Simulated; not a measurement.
**Sb2Se3 (quintuple layer): a many-body input that goes wrong, and its mend**

A first try at the G0W0 gap of Sb2Se3 (quintuple layer), what the program said, and an input that works.

Method: G0W0 on PBE, plane waves, PAW; PAW set soft_1.

## (1) Starting point

The cell holds 5 atoms: 3 Se and 2 Sb. Cell: a = 4.063 Å, b = 4.063 Å, c = 37.000 Å, α = 90.0°, β = 90.0°, γ = 120.0°. Vacuum lies along c.

The structure was relaxed with PBE. The runs that relaxed it are not among those shown. Spin-orbit coupling is left out unless a step names it. The Coulomb interaction is cut off across the vacuum.

## (2) First try

input.yaml reads:

```yaml
crystal:
  lattice:
    - [4.0634055082, 0.0, 0.0]
    - [-2.0317027541, 3.519012396, 0.0]
    - [0.0, 0.0, 37.0]
  atoms:
    - { symbol: Se, position: [0.0, 0.0, 0.5] }
    - { symbol: Sb, position: [0.3333333333, 0.6666666667, 0.5511895415] }
    - { symbol: Sb, position: [0.6666666667, 0.3333333333, 0.4488104585] }
    - { symbol: Se, position: [0.6666666667, 0.3333333333, 0.5932210228] }
    - { symbol: Se, position: [0.3333333333, 0.6666666667, 0.4067789772] }
  periodic: [true, true, false]
kpoints:
  mp_grid: { grid: [3, 3, 1] }
hamiltonian:
  xc: pbe
  pseudopotentials: { kind: paw, paw: { folder: soft_1 } }
scf:
  occupations: { method: fixed }
gw:
  n_empty_bands: 2
  ecut_chi: 80
  qp_bands: [v2, c2]
  qp_kpoints: band_edges
  screening: { model: contour_deformation }
```

Launch:

```bash
$ dft run input.yaml --threads 4 --pin off --max-ram 17510MiB --backend cpu --events-out ev --progress --plain --runs-dir out
```

Numbers of over 12 decimals in the logs are rounded to 6 here.

Output:

```text
Engine: dft, aarch64-unknown-linux-gnu
Pseudopotentials: kind: paw
Pseudopotential: Se, paw, valence charge 16, recommended cutoff 420 eV (normal), soft_1/Se.paw
Pseudopotential: Sb, paw, valence charge 15, recommended cutoff 420 eV (normal), soft_1/Sb.paw
Functional definition: PBE
  parameter kappa = 0.804
  parameter beta = 0.066725
  exchange = pbe_x(kappa = kappa, mu = beta*pi^2/3)
  correlation = pbe_c(beta = beta)
Crystal: 5 atoms, lattice volume = 529.069 Å³
Basis set: ecut = 420 eV, 10299 PW (Γ)
Bands: 47, of which v1, the nominal top of the filled ones, is band 39 counted from 1 (38 counted from 0)
Symmetry: 12 space group operations
Space group: P-3m1 (ITA 164), of the structure as read, at distance tolerance 8.1e-5 Å
k-points: 3 of 9
Non-local potential: Se, projectors of the file, l = 0: 2, l = 1: 2, l = 2: 3, l = 3: 1
Non-local potential: Sb, projectors of the file, l = 0: 2, l = 1: 2, l = 2: 2, l = 3: 1
PAW form: soft (Blöchl's): semilocal exchange-correlation on the pseudo side does not see the compensation charge
PAW one-centre angular grid: Se, 590 points (default); XC on 64 Gauss nodes
PAW one-centre angular grid: Sb, 590 points (default); XC on 64 Gauss nodes
Initial density: superposition of atomic densities (neutral atoms: chi_scale 0, normalization atom)
Initial wavefunctions: pseudopotential atomic-orbital guess
Functional: x = pbe(κ = 0.804, μ = 0.219515), c = pbe(β = 0.066725)
SCF iter   1: F=—  HF=-29378.291366 eV  |F-HF|=—  |Δ(HF+E_count)|=         —  Δρ=1.45e-2  dr2=2.73e0  ethr=3.10e-3  ⟨swp⟩=6.7  Hψ=490  notcnv=0  defer=16
preconditioner: auto → Resta (q_TF=auto, 1.983 Å⁻¹)  ε∞=1.8  [insulator: Δε(μ)=1.066 eV  Ē_g=9.399 eV  n_scr=88 (ndim 8)  ℏωp=8.5 eV  f_vac=0.719  ε∞_Penn≈1.8  vacuum switching on, ρ_ref=6.4e-3 e/Å³]
SCF iter   2: F=—  HF=-29377.952716 eV  |F-HF|=—  |Δ(HF+E_count)|=   3.39e-1  Δρ=8.29e-3  dr2=2.46e0  ethr=3.10e-3  ⟨swp⟩=4.0  Hψ=256  notcnv=0  defer=16
SCF iter   3: F=—  HF=-29377.790290 eV  |F-HF|=—  |Δ(HF+E_count)|=   1.62e-1  Δρ=5.63e-3  dr2=8.34e-1  ethr=3.10e-3  ⟨swp⟩=4.0  Hψ=199  notcnv=0  defer=15
SCF iter   4: F=—  HF=-29377.709678 eV  |F-HF|=—  |Δ(HF+E_count)|=   8.06e-2  Δρ=2.92e-3  dr2=1.09e-1  ethr=1.07e-3  ⟨swp⟩=2.0  Hψ=202  notcnv=0  defer=15
SCF iter   5: F=—  HF=-29377.700649 eV  |F-HF|=—  |Δ(HF+E_count)|=   9.03e-3  Δρ=6.93e-4  dr2=3.42e-3  ethr=1.39e-4  ⟨swp⟩=3.0  Hψ=200  notcnv=0  defer=16
SCF iter   6: F=—  HF=-29377.700731 eV  |F-HF|=—  |Δ(HF+E_count)|=   8.21e-5  Δρ=1.51e-4  dr2=1.19e-4  ethr=4.38e-6  ⟨swp⟩=3.3  Hψ=229  notcnv=0  defer=16
SCF iter   7: F=—  HF=-29377.700788 eV  |F-HF|=—  |Δ(HF+E_count)|=   5.61e-5  Δρ=3.92e-5  dr2=7.14e-6  ethr=1.52e-7  ⟨swp⟩=2.7  Hψ=211  notcnv=0  defer=16
SCF iter   8: F=—  HF=-29377.700794 eV  |F-HF|=—  |Δ(HF+E_count)|=   6.75e-6  Δρ=7.04e-6  dr2=3.65e-7  ethr=9.16e-9  ⟨swp⟩=3.0  Hψ=268  notcnv=0  defer=16
SCF iter   9: F=-29377.700794 eV  HF=-29377.700794 eV  |F-HF|=9.61e-9  |Δ(HF+E_count)|=   2.92e-8  Δρ=1.67e-6  dr2=1.63e-8  ethr=1.28e-10  ⟨swp⟩=24.3  Hψ=860  notcnv=0
SCF 1 converged in 9 iterations: F = -29377.700794 eV  dr2 = 1.63e-8
[...]
NSCF: frozen V_eff on 3 k-points
SCF converged after 9 iterations
Free energy (F): -29377.700794 eV
Harris-Foulkes:  -29377.700794 eV  (|F-HF|=9.61e-9)
Internal energy: -29377.700794 eV  (E = F + TS)
E sigma→0 (E₀):  -29377.700794 eV
Fermi energy:    -5.733636 eV
--- Per-component energies (eV) ---
  E_band       = -2582.532058
  E_kinetic    = 651.339988
  E_local      = -254508.908181  (includes V_loc(G=0)·N_el)
  E_nonlocal   = -286.935699
  E_hartree    = 126640.540335
  E_xc         = -453.348805
  E_vxc        = -452.462137  (∫ρ·V_xc dr)
  E_paw        = -15470.351150  (= ΣΔE_a)
  E_vpaw       = -1266.644649  (= ΣTr[D̂ρ^β])
  E_aug_tail   = -0.000847  (compensation charges beyond the density's cutoff)
  E_ewald      = 114049.963565
  E_smearing   = -0.000000  (= −TS)
  E_closure    = -0.000000  (closes the sum)
  Σ components = -29377.700794   (vs F -29377.700794, Δ=0.00e0)
--- Band table (eV) ---
  k-point 0: bands = [... 35 lower, -6.6286, -6.6286, -6.4981, -5.8450, -4.9484, -3.9380, -3.9380, -3.1465, ... 4 higher]
  k-point 1: bands = [... 35 lower, -7.3398, -7.0748, -6.6868, -5.7336, -4.2198, -3.2603, -2.9526, -2.3860, ... 4 higher]
  k-point 2: bands = [... 35 lower, -8.2572, -7.3499, -6.0523, -6.0523, -3.6441, -2.7924, -2.7924, -1.5543, ... 4 higher]
Error: G₀W₀ refused: the quasiparticle rows reach c2, inside the degenerate multiplet of c2 to c3 at k-index 0, which gw.n_empty_bands = 2 cuts: a row's own level would stand in its own sum at a weight under one; raise gw.n_empty_bands to 3 or more, or end gw.qp_bands at c1 or below
```

The job ended after 2.5 s (4 threads of Arm Neoverse V2, shared host; peak memory 0.68 GiB).

**What went wrong?**

The self-consistent loop converged; the step after it was not made. The program's words: G₀W₀ refused: the quasiparticle rows reach c2, inside the degenerate multiplet of c2 to c3 at k-index 0, which gw.n_empty_bands = 2 cuts: a row's own level would stand in its own sum at a weight under one; raise gw.n_empty_bands to 3 or more, or end gw.qp_bands at c1 or below

The fault: two empty bands. The screening and the self-energy are sums over empty states, and two bands hold almost none of them; where the cut also splits a degenerate level, the program refuses for that.

## (3) A better input

Now the one-shot GW correction: screening in the RPA, then the self-energy of the levels asked for. This step takes PAW set soft_1 files.

Edit input.yaml of step 2 so:

```diff
@@ -20,4 +20,4 @@
 gw:
-  n_empty_bands: 2
-  ecut_chi: 80
+  n_empty_bands: 292
+  ecut_chi: 39.0
   qp_bands: [v2, c2]
```

Output:

```text
[...]
Crystal: 5 atoms, lattice volume = 529.069 Å³
Basis set: ecut = 420 eV, 10299 PW (Γ)
Bands: 47, of which v1, the nominal top of the filled ones, is band 39 counted from 1 (38 counted from 0)
[... 1 set-up line as in the run before ...]
[...]
k-points: 3 of 9
[...]
SCF iter   1: F=—  HF=-29378.291366 eV  |F-HF|=—  |Δ(HF+E_count)|=         —  Δρ=1.45e-2  dr2=2.73e0  ethr=3.10e-3  ⟨swp⟩=6.7  Hψ=490  notcnv=0  defer=16
[...]
SCF iter   9: F=-29377.700794 eV  HF=-29377.700794 eV  |F-HF|=9.61e-9  |Δ(HF+E_count)|=   2.92e-8  Δρ=1.67e-6  dr2=1.63e-8  ethr=1.28e-10  ⟨swp⟩=24.3  Hψ=860  notcnv=0
SCF 1 converged in 9 iterations: F = -29377.700794 eV  dr2 = 1.63e-8
[...]
NSCF: frozen V_eff on 3 k-points
G₀W₀ screening: q 1/3
[... further progress lines ...]
[...]
SCF converged after 9 iterations
Free energy (F): -29377.700794 eV
[...]
ik  band        ε_KS         Σx   Σc(E_QP)       V_xc       Z   E_QP_lin       E_QP  E_QP is
     0    38     -6.4981   -15.7475     1.8296   -13.9631  0.6870    -6.4523    -6.4530  root
     0    39     -5.8450   -14.8030     0.8500   -14.2480  0.7123    -5.5525    -5.5501  root
     0    40     -4.9484    -9.6007    -2.9384   -12.7670  0.7294    -4.7190    -4.7205  root
     0    41     -3.9380    -9.9233    -3.0646   -13.4243  0.7205    -3.4944    -3.5017  root
     1    38     -6.6868   -16.8782     2.3266   -14.6327  0.6940    -6.6060    -6.6058  root
     1    39     -5.7336   -15.4309     1.1835   -14.5276  0.7120    -5.4557    -5.4534  root
     1    40     -4.2198    -9.8041    -2.9275   -12.9879  0.7223    -3.9611    -3.9634  root
     1    41     -3.2603   -10.3869    -3.1259   -13.9631  0.7125    -2.8012    -2.8100  root
     2    38     -6.0523   -16.0065     1.6176   -14.6099  0.7067    -5.8330    -5.8314  root
     2    39     -6.0523   -16.0065     1.6176   -14.6099  0.7067    -5.8330    -5.8314  root
     2    40     -3.6441    -9.6959    -3.0874   -13.1097  0.7192    -3.3148    -3.3177  root
     2    41     -2.7924   -10.6154    -3.2133   -14.2347  0.6996    -2.3821    -2.3864  root
[key lines of the parts left out:]
Fermi energy:    -5.733636 eV
```

Wall time 29 s (4 threads); peak memory 1.8 GiB.

Numbers from this step:

```
bands summed                                 : 331
plane waves in the screening matrix          : 277
q-points in the mesh                         : 9
G0W0 gap on the mesh                         : 0.7329 eV
k of the valence top                         : 0, 0.3333, 0
k of the conduction bottom                   : 0, 0, 0
starting gap on the mesh                     : 0.7853 eV
Z at the valence top                         : 0.7120
Z at the conduction bottom                   : 0.7294
least direct G0W0 gap on the computed points : 0.8296 eV
```

The gap on the mesh goes from 0.79 eV to 0.73 eV, a correction of −0.05 eV. Between the two edge states, bare exchange in place of the xc potential would open the gap by 4.07 eV, and correlation takes back 4.12 eV.

## (4) What came out

- first try: the many-body step was refused after 2.5 s
- better run: G0W0 gap on the mesh 0.73 eV (3×3×1 mesh, 292 empty bands, screening to 39 eV, PAW set soft_1 files)

In words: The second run differs in: empty bands and screening cutoff (eV). Bands and cutoff are finite, so the gap is not at the basis limit. The miss can reach some tenths of an eV and take either sign; the mesh is an error of its own. Mesh or cutoff lie under what a gap needs, so these runs test behaviour and cost; their gaps are not to be quoted. The mesh in the plane is coarse for a sheet; gap and any exciton binding can still move on denser ones. The many-body steps are scalar-relativistic: spin-orbit coupling is not in them.

[Paths, hosts, dates, memory and timing lines, banners, echoed tables and standing remarks are left out of the program output.]

[Logs are printed without paths, hosts, clocks, repeated set-up lines and the standing remarks that a program may print on its own settings, such as how far it seeks lower states.]

[Runs of the session that timed out or met a known fault of the program may be left out.]

[Cells called generated may have been cut or substituted from an entry of the Crystallography Open Database or the Materials Project.]

[Hosts, paths, dates, database ids (printed as entryN), source tags and the programs' standing remarks are cut or masked in the printed files.]
